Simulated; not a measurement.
# SrCl2 (fluorite (111) film, 3 layers): band gap by G0W0 on LDA, part 2 of 2

Aim: the quasiparticle gap of SrCl2 (fluorite (111) film, 3 layers), starting from LDA.

LDA, then G0W0 on it, plane waves, PAW. Known limits of the many-body steps: not at the basis limit; coarse mesh for a sheet; no spin-orbit coupling.

So far. Step 3 (The LDA band structure): The gap is indirect, with the least direct gap 0.28 eV higher.

### Step 4. The quasiparticle correction

Now the one-shot GW correction: screening in the RPA, then the self-energy of the levels asked for.

This step: G0W0 on LDA, plane waves, PAW.

Input file input.yaml:

```yaml
crystal:
  lattice:
    - [4.9332718803, 0.0, 0.0]
    - [-2.4666359402, 4.2723387721, 0.0]
    - [0.0, 0.0, 42.2]
  atoms:
    - { symbol: Cl, position: [0.6666666667, 0.3333333333, 0.5685053322] }
    - { symbol: Sr, position: [0.0, 0.0, 0.5896066622] }
    - { symbol: Cl, position: [0.3333333333, 0.6666666667, 0.612664676] }
    - { symbol: Cl, position: [0.3333333333, 0.6666666667, 0.4785028451] }
    - { symbol: Sr, position: [0.6666666667, 0.3333333333, 0.5] }
    - { symbol: Cl, position: [0.0, 0.0, 0.5214971549] }
    - { symbol: Cl, position: [0.0, 0.0, 0.387335324] }
    - { symbol: Sr, position: [0.3333333333, 0.6666666667, 0.4103933378] }
    - { symbol: Cl, position: [0.6666666667, 0.3333333333, 0.4314946678] }
  periodic: [true, true, false]
kpoints:
  mp_grid: { grid: [3, 3, 1] }
hamiltonian:
  xc: lda
scf:
  occupations: { method: fixed }
  convergence: { dr2_threshold: 1.0e-10 }
gw:
  n_empty_bands: 1058
  ecut_chi: 65.0
  qp_bands: [v3, c3]
  qp_kpoints: band_edges
  screening: { model: contour_deformation }
```

Command:

```
$ dft run input.yaml --threads 4 --pin off --max-ram 17510MiB --backend cpu --events-out ev --progress --plain --runs-dir out
```

Numbers of over 12 decimals in the logs are rounded to 6 here.

The program printed:

```text
[...]
Crystal: 9 atoms, lattice volume = 889.433 Å³
Basis set: ecut = 420 eV, 17391 PW (Γ)
Bands: 45, of which v1, the nominal top of the filled ones, is band 36 counted from 1 (35 counted from 0)
Symmetry: 12 space group operations
[...]
k-points: 3 of 9
[...]
SCF iter   1: F=—  HF=-16619.402456 eV  |F-HF|=—  |Δ(HF+E_count)|=         —  Δρ=3.27e-3  dr2=9.99e-2  ethr=1.77e-3  ⟨swp⟩=8.0  Hψ=799  notcnv=0  defer=25
[...]
SCF iter   9: F=-16619.374333 eV  HF=-16619.374333 eV  |F-HF|=7.28e-11  |Δ(HF+E_count)|=   1.10e-9  Δρ=9.45e-8  dr2=7.76e-11  ethr=1.00e-12  ⟨swp⟩=68.3  Hψ=1635  notcnv=0
SCF 1 converged in 9 iterations: F = -16619.374333 eV  dr2 = 7.76e-11
[...]
G₀W₀ screening: q 1/3
[... further progress lines ...]
[...]
SCF converged after 9 iterations
Free energy (F): -16619.374333 eV
[...]
Internal energy: -16619.374333 eV  (E = F + TS)
E sigma→0 (E₀):  -16619.374333 eV
Fermi energy:    -7.280629 eV
[...]
--- Band table (eV) ---
  k-point 0: bands = [... 32 lower, -7.5768, -7.5768, -7.4640, -7.4640, -2.1689, -1.7664 (-1.7664°), -1.2361 (-1.2361°), -1.2361 (-1.2361°), ... 5 higher]
  k-point 1: bands = [... 32 lower, -7.5476, -7.5352, -7.3806, -7.2806, -1.6106, -1.1592, -1.0199 (-1.0199°), -0.9063 (-0.9063°), ... 5 higher]
  k-point 2: bands = [... 32 lower, -7.4937, -7.4037, -7.3103, -7.3103, -1.3523, -1.3523, -0.8298, -0.6705, ... 5 higher]
  ° read free of the cell's end (the report's vacuum.weakly_bound_levels)
--- G₀W₀: contour deformation, 5 samples at zero and on the imaginary axis and 1 off it, 9 q-points, 1058 empty bands' worth ---
  eigenvalues of the whole cell's RPA ε∞ on this k-mesh (on a slab, of 1 + 4πα/V) = 1.1823, 1.5463, 1.5463; static W/v taken at q = 0 is 0.708900
  gw.qp_kpoints: band_edges: 3 of 3 stored k-points solved, in 1 pass; an edge of the gap read off the rows below is read off those points alone
    ik  band        ε_KS         Σx   Σc(E_QP)       V_xc       Z   E_QP_lin       E_QP  E_QP is
     0    34     -7.5768   -20.6952     2.5841   -16.5449  0.8004    -9.1743    -9.1430  root
     0    35     -7.4640   -20.9158     2.5941   -16.8193  0.8015    -8.9937    -8.9663  root
     0    36     -7.4640   -20.9158     2.5941   -16.8193  0.8015    -8.9937    -8.9663  root
     0    37     -2.1689    -4.2392    -2.8524    -8.3030  0.8692    -0.9454    -0.9575  root
     0    38     -1.7664    -3.6744    -2.4492    -7.2949  0.8766    -0.5834    -0.5951  root
     0    39     -1.2361    -5.7267    -3.6312   -11.1664  0.8454     0.6056     0.5724  root
     1    34     -7.5352   -20.7188     2.5866   -16.6423  0.8009    -9.0523    -9.0250  root
     1    35     -7.3806   -20.3956     2.6108   -16.1802  0.7983    -9.0202    -8.9852  root
     1    36     -7.2806   -20.7163     2.5933   -16.6014  0.8004    -8.8313    -8.8022  root
     1    37     -1.6106    -5.2361    -3.3909   -10.2273  0.8504     0.0138    -0.0104  root
     1    38     -1.1592    -5.4921    -3.3650   -10.5604  0.8481     0.5740     0.5440  root
     1    39     -1.0199    -3.9296    -2.6650    -7.9350  0.8688     0.3379     0.3206  root
     2    34     -7.4037   -20.9338     2.5715   -16.9366  0.8024    -8.8528    -8.8294  root
     2    35     -7.3103   -20.6464     2.5910   -16.5220  0.7994    -8.8738    -8.8436  root
     2    36     -7.3103   -20.6464     2.5910   -16.5220  0.7994    -8.8738    -8.8436  root
     2    37     -1.3523    -5.4981    -3.4108   -10.5146  0.8475     0.2786     0.2535  root
     2    38     -1.3523    -5.4981    -3.4108   -10.5146  0.8475     0.2786     0.2535  root
     2    39     -0.8298    -5.2903    -3.4182   -10.4600  0.8481     0.9554     0.9217  root
```

The job ended after 8.7 min (4 threads of Arm Neoverse V1, shared host; peak memory 10 GiB; 33 min of CPU time).

Numbers from this step:

| Item | Value |
| --- | --- |
| bands summed | 1094 |
| plane waves in the screening matrix | 1081 |
| q-points in the mesh | 9 |
| G0W0 gap on the mesh | 7.845 eV |
| k of the valence top | 0, 0.3333, 0 |
| k of the conduction bottom | 0, 0, 0 |
| starting gap on the mesh | 5.112 eV |
| Z at the valence top | 0.8004 |
| Z at the conduction bottom | 0.8692 |
| least direct G0W0 gap on the computed points | 8.009 eV |

The gap on the mesh goes from 5.11 eV to 7.84 eV, a correction of +2.73 eV. Between the two edge states, bare exchange in place of the xc potential would open the gap by 8.18 eV, and correlation takes back 5.45 eV. The start differs from the 5.02 eV found before because this mesh misses an edge.

Limits: finite bands, cutoff and mesh; coarse mesh for a sheet; no spin-orbit coupling. v1 is the top filled band, c1 the lowest empty one. The levels before and after the correction (eV, zero at the valence-band top of each column):

```csv
,conduction bottom,valence top
Kohn-Sham,5.11,0.00
G0W0,7.84,0.00
```

```
                    level  occupation  energy (eV)
Kohn-Sham            Γ v3           2       -0.296
Kohn-Sham         Γ v2-v1           2       -0.183
Kohn-Sham            Γ c1           0        5.112
Kohn-Sham            Γ c2           0        5.514
Kohn-Sham            Γ c3           0        6.045
Kohn-Sham  (0 0.333 0) v3           2       -0.255
Kohn-Sham  (0 0.333 0) v2           2       -0.100
Kohn-Sham  (0 0.333 0) v1           2        0.000
Kohn-Sham  (0 0.333 0) c1           0        5.670
Kohn-Sham  (0 0.333 0) c2           0        6.121
Kohn-Sham  (0 0.333 0) c3           0        6.261
     G0W0            Γ v3           2       -0.341
     G0W0         Γ v2-v1           2       -0.164
     G0W0            Γ c1           0        7.845
     G0W0            Γ c2           0        8.207
     G0W0            Γ c3           0        9.375
     G0W0  (0 0.333 0) v3           2       -0.223
     G0W0  (0 0.333 0) v2           2       -0.183
     G0W0  (0 0.333 0) v1           2        0.000
     G0W0  (0 0.333 0) c1           0        8.792
     G0W0  (0 0.333 0) c2           0        9.346
     G0W0  (0 0.333 0) c3           0        9.123
```

How the two edges are built up, in eV (the quasiparticle level is the starting level plus Σx plus Σc less Vxc):

```csv
run,edge,start,Σx,Σc,Vxc,Z,QP
G0W0,valence top,-7.28,-20.72,2.59,-16.60,0.80,-8.80
G0W0,conduction bottom,-2.17,-4.24,-2.85,-8.30,0.87,-0.96
```

The mesh misses an edge: the LDA gap is 5.11 eV on it and 5.02 eV over path and its own mesh together. Taking the shift of +2.73 eV as rigid gives 7.75 eV for the zone.

### Step 5. What spin-orbit coupling does to the gap

Spin-orbit coupling can split or shift the edges; a non-collinear run measures by how much.

This step: DFT, LDA with spin-orbit coupling, plane waves, PAW.

input.yaml, the sections that differ from step 4:

```yaml
kpoints:
  mp_grid: { grid: [6, 6, 1] }
  band_path:
    path: [[0.0, 0.0, 0.0], [0.5, 0.0, 0.0], [0.3333333333, 0.3333333333, 0.0]]
    npoints: 1
scf:
  occupations: { method: fixed }
  n_extra_bands: 14
magnetization:
  noncollinear: true
  spin_orbit: true
output:
  eigenvalues: true
  forces: true
  stress: true
# crystal, hamiltonian: as in step 4
# gw: removed
```

The program printed:

```text
[...]
non-collinear run that drives no moment, with spin-orbit: no starting moment large enough to seed its density (crystal.atoms[].spin), no starting occupations that ask for one, no magnetisation constraint and no magnetic field, so the semilocal B_xc is pinned to zero
Crystal: 9 atoms, lattice volume = 889.433 Å³
Basis set: ecut = 420 eV, 17391 PW (Γ)
Bands: 86, of which v1, the nominal top of the filled ones, is band 72 counted from 1 (71 counted from 0)
Symmetry: 12 space group operations + 12 with time reversal
[...]
k-points: 7 of 36
Projection manifold: j_resolved (fully-relativistic pseudo-atomic orbitals)
[...]
SCF iter   1: F=—  HF=-16622.370013 eV  |F-HF|=—  |Δ(HF+E_count)|=         —  Δρ=1.36e-2  dr2=3.70e0  dr2_m=0.00e0 (ungated)  ethr=3.10e-3  |M|=0.00e0 ∫|m|=0.00e0 μB  |m|>n=0.0e0 m-floor=0.0e0 τ_xc=0.0e0  β_m=0.30  ⟨swp⟩=16.1  Hψ=2036  notcnv=0  defer=80
[...]
spin=Noncollinear: Resta preconditioning applied to the charge; magnetization (m_x, m_y, m_z) channels mix plain (no charge-response kernel on spin).
SCF iter   2: F=—  HF=-16621.403482 eV  |F-HF|=—  |Δ(HF+E_count)|=   9.67e-1  Δρ=6.76e-3  dr2=8.88e-1  dr2_m=0.00e0 (ungated)  ethr=3.10e-3  |M|=0.00e0 ∫|m|=0.00e0 μB  |m|>n=0.0e0 m-floor=0.0e0 τ_xc=0.0e0  β_m=0.43  ⟨swp⟩=5.3  Hψ=616  notcnv=0  defer=70
[...]
site 7: m = (+0.0000, +0.0000, +0.0000) μB, |m| = 0.0000 μB  (R = 1.19 Å)
  site 8: m = (+0.0000, +0.0000, +0.0000) μB, |m| = 0.0000 μB  (R = 1.19 Å)
Free energy (F): -16621.195806 eV
[...]
Internal energy: -16621.195806 eV  (E = F + TS)
E sigma→0 (E₀):  -16621.195806 eV
Fermi energy:    -7.186372 eV
[...]
--- Forces (eV/Å), atoms counted from 1 ---
  atom   1  Cl    -0.00000000     0.00000000    -0.00315868
  atom   2  Sr    -0.00000000     0.00000000    -0.00016862
  atom   3  Cl     0.00000000     0.00000000    -0.00054856
  atom   4  Cl    -0.00000000     0.00000000    -0.00266729
  atom   5  Sr    -0.00000000    -0.00000000     0.00000000
  atom   6  Cl     0.00000000     0.00000000     0.00266729
  atom   7  Cl    -0.00000000    -0.00000000     0.00054856
  atom   8  Sr     0.00000000    -0.00000000     0.00016862
  atom   9  Cl     0.00000000    -0.00000000     0.00315868
  max |Σ_I F_I| component: 8.67e-18 eV/Å
--- 2D stress c σ (N/m, compression-positive) ---
       -3.474192      -0.000000      -0.000000
       -0.000000      -3.474192       0.000000
        0.000000       0.000000       0.000000
  P = ½ c Tr σ = -3.4742 N/m
--- Band table (eV; the first three rows and the last of 7) ---
  k-point 0: bands = [... 68 lower, -7.4843, -7.4843, -7.4146, -7.4146, -2.1693, -2.1693, -1.7670 (-1.7670°), -1.7670 (-1.7670°), ... 10 higher]
  k-point 1: bands = [... 68 lower, -7.4482, -7.4482, -7.4415, -7.4415, -1.7363 (-1.7363°), -1.7363 (-1.7363°), -1.5490 (-1.5490°), -1.5490 (-1.5490°), ... 10 higher]
  k-point 2: bands = [... 68 lower, -7.3767, -7.3767, -7.2791, -7.2791, -1.6109, -1.6109, -1.1603, -1.1603, ... 10 higher]
  k-point 6: bands = [... 68 lower, -7.3178, -7.3178, -7.2982, -7.2982, -1.3540, -1.3540, -1.3517, -1.3517, ... 10 higher]
  ° read free of the cell's end (the report's vacuum.weakly_bound_levels)
[key lines of the parts left out:]
SCF converged after 8 iterations
Magnetization: |M| = 0.0000 μB,  M = (+0.0000, +0.0000, +0.0000) μB
```

It took 87 s on 4 threads; peak memory 3.9 GiB; 5.7 min of CPU time.

This step gave:

| Quantity | Value |
| --- | --- |
| gap | 5.017 eV |
| valence top at | M |
| conduction bottom at | Γ |
| least direct gap | 5.245 eV |
| cell height | 42.2 Å |
| thickness between outer atoms | 9.509 Å |
| ionisation potential (top face) | 7.186 eV |
| electron affinity (top face) | 2.169 eV |

The gap is that of LDA.

With spin-orbit coupling the LDA gap goes from 5.018 eV to 5.017 eV, a change of −0.001 eV, read at the same corners and edge points and on the mesh. Added to the G0W0 gap, 7.751 eV (7.845 eV on the mesh, less 0.093 eV for edges off it), it gives 7.750 eV.

### Step 6. Summary of results

```json
{
  "LDA gap": "5.02 eV, indirect",
  "G0W0 gap on the mesh": "7.84 eV, from k = (0.000, 0.333, 0.000) to k = Γ",
  "G0W0 gap over the zone (rigid shift)": "7.75 eV",
  "with the spin-orbit change": "7.75 eV",
  "GW settings": "3×3×1 mesh, 1058 empty bands, screening to 65 eV",
  "known limits": "not at the basis limit; coarse mesh for a sheet"
}
```

In words: G0W0 changes the gap by +2.73 eV, from 5.11 eV to 7.84 eV on the mesh: the valence edge shifts by −1.52 eV and the conduction edge by +1.21 eV on the run's own scale; in a sheet such absolute shifts are far from their band limit. Z is 0.80 and 0.87 at the edges, as usual for well-defined quasiparticles. The GW step took 8.7 min, about 26 times the 20 s of the LDA step. The run is at finite bands, cutoff and mesh; with a second rung (472 bands and 36 eV gave 7.70 eV, 1094 bands and 65 eV 7.84 eV), a line in one over the bands estimates the limit at 7.96 eV on this mesh. In a film the band edges may be surface states, so its gap need not approach the bulk's. At these cutoffs the gaps of films stand short of the band limit, often by tenths of an eV, while the trend with thickness is less touched. The mesh in the plane is coarse for a sheet; gap and any exciton binding can still move on denser ones.

[Paths, hosts, dates, memory and timing lines, banners, echoed tables and standing remarks are left out of the program output.]

[Logs are printed without paths, hosts, clocks, repeated set-up lines and the standing remarks that a program may print on its own settings, such as how far it seeks lower states.]

[Runs of the session that timed out or met a known fault of the program may be left out.]

[Cells called generated may have been cut or substituted from an entry of the Crystallography Open Database or the Materials Project.]

[Hosts, paths, dates, database ids (printed as entryN), source tags and the programs' standing remarks are cut or masked in the printed files.]
